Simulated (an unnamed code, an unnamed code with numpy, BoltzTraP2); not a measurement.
# Strain and the band edges of RbCuCl2 (invented, CuAu-ordered zincblende type), part 2 of 2

Wanted: volume and shear deformation potentials of RbCuCl2 (invented, CuAu-ordered zincblende type), with elastic constants from the same runs. The cell was relaxed beforehand at this level; its volume lies 13.9 % under that of the starting entry.

unnamed code; DFT PBEsol, scalar-relativistic, plane waves, PAW.

So far. Step 5 (Strained cell: uniform, -0.5 %): The pressure is 0.43 GPa.

### Step 8. Strained cell: along z, +0.5 % (continued)

From the run's Fermi level; bands 1 to 21 are filled. Levels at the listed points:

| k1 | k2 | k3 | band 19 (eV) | band 20 (eV) | band 21 (eV) | band 22 (eV) | band 23 (eV) | band 24 (eV) |
| --- | --- | --- | --- | --- | --- | --- | --- | --- |
| 0 | 0 | 0 | -0.7984 | -0.7984 | -0.6774 | 0.5652 | 2.557 | 4.034 |
| -0.1424 | -0.1424 | 0 | -1.133 | -1.001 | -0.559 | 1.301 | 3.059 | 4.182 |
| -0.1424 | 0.1424 | 0 | -1.133 | -1.001 | -0.559 | 1.301 | 3.059 | 4.182 |

### Step 9. Strained cell: along z, -0.5 %

The opposite sign, so that central differences cancel the even orders.

The cell differs from the one that the last finished run ended in (c 6.435 → 6.371 Å).

Contents of input.yaml:

```yaml
crystal:
  lattice:
    - [4.2584552689, 0.0, 0.0]
    - [0.0, 4.2584552689, 0.0]
    - [0.0, 0.0, 6.3706345514]
  atoms:
    - { symbol: Rb, position: [0.0, 0.0, 0.0] }
    - { symbol: Cu, position: [0.5, 0.5, 0.5] }
    - { symbol: Cl, position: [0.0, 0.5, 0.3460699535] }
    - { symbol: Cl, position: [0.5, 0.0, 0.6539300465] }
kpoints:
  mp_grid: { grid: [6, 6, 4] }
hamiltonian:
  xc: pbesol
scf:
  occupations: { method: gaussian, width: 0.01 }
  n_extra_bands: 7
output:
  forces: true
  stress: true
  eigenvalues: true
  eigenstates:
    kpoints:
      - [0.0, 0.0, 0.0]
      - [-0.142365782, -0.142365782, 0.0]
      - [-0.142365782, 0.142365782, 0.0]
  write_potential: true
  volumetric_format: npy
relax:
  adjacent_minimum: "off"
  f_tol: 0.002
  max_steps: 30
```

Started as:

```console
$ dft run input.yaml --threads 2 --pin off --max-ram 5120MiB --backend cpu --events-out ev --progress --plain --runs-dir out
```

Numbers of over 12 decimals in the logs are rounded to 6 here.

The program printed:

```text
[...]
Crystal: 4 atoms, lattice volume = 115.528 Å³
Basis set: ecut = 420 eV, 2245 PW (Γ), exchange–correlation on 60×60×90 points (8 copies of the dense FFT grid, shifted against one another)
Bands: 28, of which v1, the nominal top of the filled ones, is band 21 counted from 1 (20 counted from 0)
Symmetry: 8 space group operations
[...]
k-point 29: bands = [... 17 lower, 3.3725, 3.3725, 3.9769, 4.0629, 8.3965, 8.9374, 8.9374, 10.8903, ... 3 higher]
--- Relaxed structure (3 steps of the walk, 3 accepted, 0 SCFs on fresh bases) ---
  F+E_penalty+E_count = -11931.51380030 eV   max|allowed force component| = 2.371e-5 eV/Å
  atoms:
    - { symbol: Rb, position: [0, 0.0, 0.0] }
    - { symbol: Cu, position: [0.5, 0.5, 0.5] }
    - { symbol: Cl, position: [0, 0.5, 0.346425] }
    - { symbol: Cl, position: [0.5, 0.0, 0.653575] }
[key lines of the parts left out:]
SCF converged after 5 iterations
Free energy (F): -11931.513800 eV
Fermi energy:    5.125768 eV
P = ⅓ Tr σ = 0.1487 GPa (1.487 kbar)
```

Wall time 4.8 s (2 threads of AMD EPYC 9R45, shared host); peak memory 0.47 GiB; 9.3 s of CPU time.

From the run's Fermi level; bands 1 to 21 are filled. Levels at the listed points:

| k1 | k2 | k3 | band 19 (eV) | band 20 (eV) | band 21 (eV) | band 22 (eV) | band 23 (eV) | band 24 (eV) |
| --- | --- | --- | --- | --- | --- | --- | --- | --- |
| 0 | 0 | 0 | -0.8277 | -0.8277 | -0.6996 | 0.5723 | 2.548 | 4.089 |
| -0.1424 | -0.1424 | 0 | -1.17 | -1.034 | -0.5683 | 1.31 | 3.047 | 4.229 |
| -0.1424 | 0.1424 | 0 | -1.17 | -1.034 | -0.5683 | 1.31 | 3.047 | 4.229 |

### Step 10. Deformation potentials

Levels of different cells share no zero. Differences between bands need none; single edges are taken against the potential at the nuclei and a deep semicore band.

This step: DFT PBEsol, scalar-relativistic, plane waves, PAW (unnamed code with numpy post-processing).

This step gave:

```
modulus for uniform scaling (Voigt)     : 27.6 GPa
conduction volume potential             : -3.292 eV, from the deepest semicore band
valence volume potential                : -1.788 eV, from the deepest semicore band
longitudinal constants                  : 38.1, 38.1, 34.6 GPa, along x, y and z of the run's Cartesian frame, ions relaxed
effective acoustic potentials           : 3.62, 2.11 eV, electrons and holes, as the scattering model takes them: the volume part, with a shear part where a uniaxial potential or b and d were obtained; below cubic symmetry the r.m.s. over the strain directions that were run, each counted once
bulk modulus                            : 26.6 GPa
volume deformation potential of the gap : -1.504 eV, dE_gap/dlnV
pressure coefficient of the gap         : 53.9 meV/GPa
```

Central differences at +-0.005; hydro per unit volume strain; mean over a degenerate set; potential at the nuclei: smooth potential under a Gaussian of 0.2 Å, mean over atoms; neither reference gives absolute potentials. Deformation, by row:

| strain | band | point | kx (Å⁻¹) | ky (Å⁻¹) | kz (Å⁻¹) | dE/d(strain), from the electrostatic potential at the nuclei (eV) | the same from the deepest semicore band (eV) | lowest branch less the mean (eV) | highest branch less the mean (eV) |
| --- | --- | --- | --- | --- | --- | --- | --- | --- | --- |
| hydro | conduction | Γ | 0 | 0 | 0 | -2.132 | -3.292 | - | - |
| hydro | valence | Γ-M 0.28 | -0.21 | -0.21 | 0 | -0.628 | -1.788 | - | - |
| xx | conduction | Γ | 0 | 0 | 0 | -2.334 | -2.782 | - | - |
| xx | valence | Γ-M 0.28 | -0.21 | -0.21 | 0 | -0.898 | -1.346 | - | - |
| zz | conduction | Γ | 0 | 0 | 0 | -1.731 | -4.302 | - | - |
| zz | valence | Γ-M 0.28 | -0.21 | -0.21 | 0 | -0.096 | -2.667 | - | - |

One per cent more volume, by uniform scaling, moves the gap of 1.13 eV by -15 meV.

### Step 11. Summary of results

```yaml
modulus_for_uniform_scaling_voigt: 27.6 GPa
conduction_volume_potential: -3.292 eV, from the deepest semicore band
valence_volume_potential: -1.788 eV, from the deepest semicore band
longitudinal_constants: 38.1, 38.1, 34.6 GPa, along x, y and z of the run's Cartesian frame, ions relaxed
effective_acoustic_potentials: 3.62, 2.11 eV, electrons and holes, as the scattering model takes them: the volume part, with a shear part where a uniaxial potential or b and d were obtained; below cubic symmetry the r.m.s. over the strain directions that were run, each counted once
bulk_modulus: 26.6 GPa
volume_deformation_potential_of_the_gap: -1.504 eV, dE_gap/dlnV
pressure_coefficient_of_the_gap: 53.9 meV/GPa
```

**Reading.** The gap changes by -1.50 eV per unit of uniform volume strain, and by 54 meV per GPa of hydrostatic pressure. Uniform shrinking of the cell opens the gap. Differences between bands need no reference. Shifts of a single edge depend on the reference, and neither one used here is absolute. Spin–orbit coupling is left out, which can shift and split bands of the heavier elements. The structure was built on a prototype and is not known to exist; its stability against other structures was not tested. A valley off the symmetry points is so flat that its masses mean little at room temperature. Below cubic symmetry pressure strains the axes unequally, so the pressure coefficient is built from the potentials along the axes and differs from −a/B.

[Launcher and loader lines and one remark on files are left out of these logs.]

[Logs are printed without paths, hosts, clocks, repeated set-up lines and the standing remarks that a program may print on its own settings, such as how far it seeks lower states.]

[Hosts, paths, dates, database ids (printed as entryN), source tags and the programs' standing remarks are cut or masked in the printed files.]
